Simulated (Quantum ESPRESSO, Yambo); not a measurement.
# BP (honeycomb monolayer): changed settings of a GW run in Yambo, part 2 of 2

What do changed inputs do to GW on BP (honeycomb monolayer)?

Yambo 5.3.0; PBE and many-body steps on it, plane waves. Known limits of the many-body steps: not at the basis limit.

So far. Step 2 (Base): The gap on the mesh goes from 0.90 eV to 1.92 eV, a correction of +1.02 eV. Step 3 (Pole fitted at another frequency): Against G0W0 in Yambo (9×9×1 mesh, 156 bands, screening to 176.9 eV, Godby-Needs plasmon pole), the gap moves by +0.015 eV.

### Step 4. Core charge in Vxc

Level of this step: G0W0 on PBE, plane waves, norm-conserving pseudopotentials (Yambo).

Contents of gw7.in:

```
HF_and_locXC
gw0
dyson
ppa
em1d
rim_cut
rim_w
RandQpts= 3000000
RandGvec= 100 RL
CUTGeo= "slab z"
RandGvecW= 9 RL
EXXRLvcs= 68 Ry
VXCRLvcs= 272 Ry
Chimod= "HARTREE"
% BndsRnXp
 1 | 156 |
%
NGsBlkXp= 13 Ry
% LongDrXp
 1 | 1 | 0 |
%
% GbndRnge
 1 | 156 |
%
DysSolver= "n"
ExtendOut
PPAPntXp= 27.21138 eV
% QPkrange
 12 | 12 | 3 | 6 |
 1 | 1 | 3 | 6 |
%
UseNLCC
```

The run is started by

```sh
$ OMP_NUM_THREADS=1 mpirun -n 4 yambo -F gw7.in -J gw7,gw2_W -C gw7 > gw7.log
```

What it wrote:

```text
 Yambo, version 5.3.0

 [02] CORE Variables Setup
 =========================

  [... cell, symmetries and grids as in the set-up ...]

  [02.05] Energies & Occupations
  ==============================

  [X] === General ===
  [X] Electronic Temperature                        :  0.000000  0.000000 [eV K]
  [X] Bosonic    Temperature                        :  0.000000  0.000000 [eV K]
  [X] Finite Temperature mode                       : no
  [X] El. density                                   :  0.63916E+23 [cm-3]
[...]
QP @ state[ 1 ] b range                          :   3   6
  QP @ state[ 2 ] K range                          :  12  12
  QP @ state[ 2 ] b range                          :   3   6
  GF energies kind                                 : Perdew, Burke & Ernzerhof(X)+Perdew, Burke & Ernzerhof(C)
  GF WF`s kind                                     : Perdew, Burke & Ernzerhof(X)+Perdew, Burke & Ernzerhof(C)
  Xs energies kind                                 : Perdew, Burke & Ernzerhof(X)+Perdew, Burke & Ernzerhof(C)
  Xs WF`s kind                                     : Perdew, Burke & Ernzerhof(X)+Perdew, Burke & Ernzerhof(C)

 [14] Game Over & Game summary
```

This step gave:

```
G0W0 gap on the points computed              : 1.936 eV
starting gap on the mesh                     : 0.8986 eV
k of the valence top                         : 0.3333, 0.3333, 0
k of the conduction bottom                   : 0.3333, 0.3333, 0
least direct G0W0 gap on the computed points : 1.936 eV
```

Against G0W0 in Yambo (9×9×1 mesh, 156 bands, screening to 176.9 eV, Godby-Needs plasmon pole), the gap moves by +0.020 eV.

### Step 5. Exchange cutoff of one rydberg

gw8.in, as its differences from gw7.in of step 4:

```diff
@@ -11,3 +11,3 @@
 RandGvecW= 9 RL
-EXXRLvcs= 68 Ry
+EXXRLvcs= 1 Ry
 VXCRLvcs= 272 Ry
@@ -31,2 +31 @@
 %
-UseNLCC
```

The run is started by

```sh
$ OMP_NUM_THREADS=1 mpirun -n 4 yambo -F gw8.in -J gw8,gw2_W -C gw8 > gw8.log
```

What it wrote:

```text
 Yambo, version 5.3.0

 [02] CORE Variables Setup
 =========================

  [... cell, symmetries and grids as in the set-up ...]

  [02.05] Energies & Occupations
  ==============================

  [X] === General ===
  [X] Electronic Temperature                        :  0.000000  0.000000 [eV K]
  [X] Bosonic    Temperature                        :  0.000000  0.000000 [eV K]
  [X] Finite Temperature mode                       : no
  [X] El. density                                   :  0.63916E+23 [cm-3]
  [X] Fermi Level                                   : -2.490705 [eV]

  [X] === Gaps and Widths ===
  [X] Conduction Band Min                           :  0.898596 [eV]
  [X] Valence Band Max                              :  0.000000 [eV]
  [X] Filled Bands                                  :   4
  [X] Empty Bands                                   :     5   331
  [X] Direct Gap                                    :  0.898596 [eV]
  [X] Direct Gap localized at k                     :  12
  [X] Indirect Gap                                  :  0.898596 [eV]
  [X] Indirect Gap between kpts                     :  12  12
  [X] Last valence band width                       :  2.750236 [eV]
  [X] 1st conduction band width                     :  3.404645 [eV]

 [03] Transferred momenta grid and indexing
 ==========================================

 IBZ Q-points                                      :  12
 BZ  Q-points                                      :   81

 K/Q-points units:
 rlu = crystal or reduced units; cc = cartesian coordinates; iku = interal k-units

 Q [ 1]         [rlu]:  0.000000  0.000000  0.000000
 Q [ 2]         [rlu]:  0.21098E-17  0.11111       0.0000
 Q [ 3]         [rlu]:  0.42196E-17  0.22222       0.0000
[...]
Q [ 8]         [rlu]:  0.111111  0.333333  0.000000
 Q [ 9]         [rlu]:  0.111111  0.444444  0.000000
 Q [10]         [rlu]:  0.222222  0.222222  0.000000
 Q [11]         [rlu]:  0.222222  0.333333  0.000000
 Q [12]         [rlu]:  0.333333  0.333333  0.000000

 [04] Coloumb potential Random Integration (RIM)
 ===============================================

 Summary of Coulomb integrals for non-metallic bands |Q|[au] RIM/Bare

 Q [1] 0.100000E-4 0.928975 * Q [2] 0.132769 0.899213
 Q [6] 0.229963 0.987876 * Q [3] 0.265538 0.999048
 Q [7] 0.351274 1.008890 * Q [4] 0.398307 1.009723
 Q [10] 0.459925 1.009142 * Q [8] 0.478705 1.008838
 Q [5] 0.531076 1.007832 * Q [11] 0.578727 1.006894
 Q [9] 0.608424 1.006371 * Q [12] 0.689888 1.005094
 Non-periodic chartesian directions : none
 Optical renormalization            :  26.45617 [au]
 Polarizability dimension           : length

 [05] Coloumb potential CutOff slab z
 ====================================

 [06] Dipoles
 ============

  [06.01] Setup: observables and procedures
  =========================================

 [07] Dynamic Dielectric Matrix (PPA)
 ====================================

  Sc/G bands                                       :    1  156
  Sc/G damping                                     :  0.100000 ev
  Sc bands terminator                              : no
  Sx RL components                                 :  11

  QP @ state[ 1 ] K range                          :  1  1
  QP @ state[ 1 ] b range                          :   3   6
  QP @ state[ 2 ] K range                          :  12  12
  QP @ state[ 2 ] b range                          :   3   6
  GF energies kind                                 : Perdew, Burke & Ernzerhof(X)+Perdew, Burke & Ernzerhof(C)
  GF WF`s kind                                     : Perdew, Burke & Ernzerhof(X)+Perdew, Burke & Ernzerhof(C)
  Xs energies kind                                 : Perdew, Burke & Ernzerhof(X)+Perdew, Burke & Ernzerhof(C)
  Xs WF`s kind                                     : Perdew, Burke & Ernzerhof(X)+Perdew, Burke & Ernzerhof(C)

 [14] Game Over & Game summary
```

The run ended normally, though the input holds a fault or crude settings.

The fault put into this input: exchange cutoff of one rydberg. It printed a gap of 1.36 eV, an artefact of the input.

### Step 6. The runs together

```csv
run,mesh,bands,screening cutoff (eV),DFT gap (eV),gap on the mesh (eV),direct (eV)
base,9×9×1,156,176.9,0.899,1.916,1.916
pole fitted at another frequency,9×9×1,156,176.9,0.899,1.931,1.931
core charge in Vxc,9×9×1,156,176.9,0.899,1.936,1.936
```

### Step 7. Outcome

| Property | Result |
| --- | --- |
| base | 1.916 eV |
| pole fitted at another frequency | 1.931 eV |
| core charge in Vxc | 1.936 eV |
| known limits | not at the basis limit |

**Reading.** Pole fitted at another frequency: +0.015 eV against base (keys changed: PPAPntXp). Core charge in Vxc: +0.020 eV against base (keys changed: UseNLCC). Bands and cutoff are finite, so the gap is not at the basis limit. The miss can reach some tenths of an eV and take either sign; the mesh is an error of its own. In the G0W0 runs levels were corrected at 2 k points alone, so a gap called «on the mesh» is the least over those, and an edge elsewhere would be missed.

[Paths, hosts, dates, memory and timing lines, banners, echoed tables and standing remarks are left out of the program output.]

[Logs are printed without paths, hosts, clocks, repeated set-up lines and the standing remarks that a program may print on its own settings, such as how far it seeks lower states.]

[Runs of the session that timed out or met a known fault of the program may be left out.]

[Hosts, paths, dates, database ids (printed as entryN), source tags and the programs' standing remarks are cut or masked in the printed files.]

[This study's Quantum ESPRESSO runs used version 7.5.]
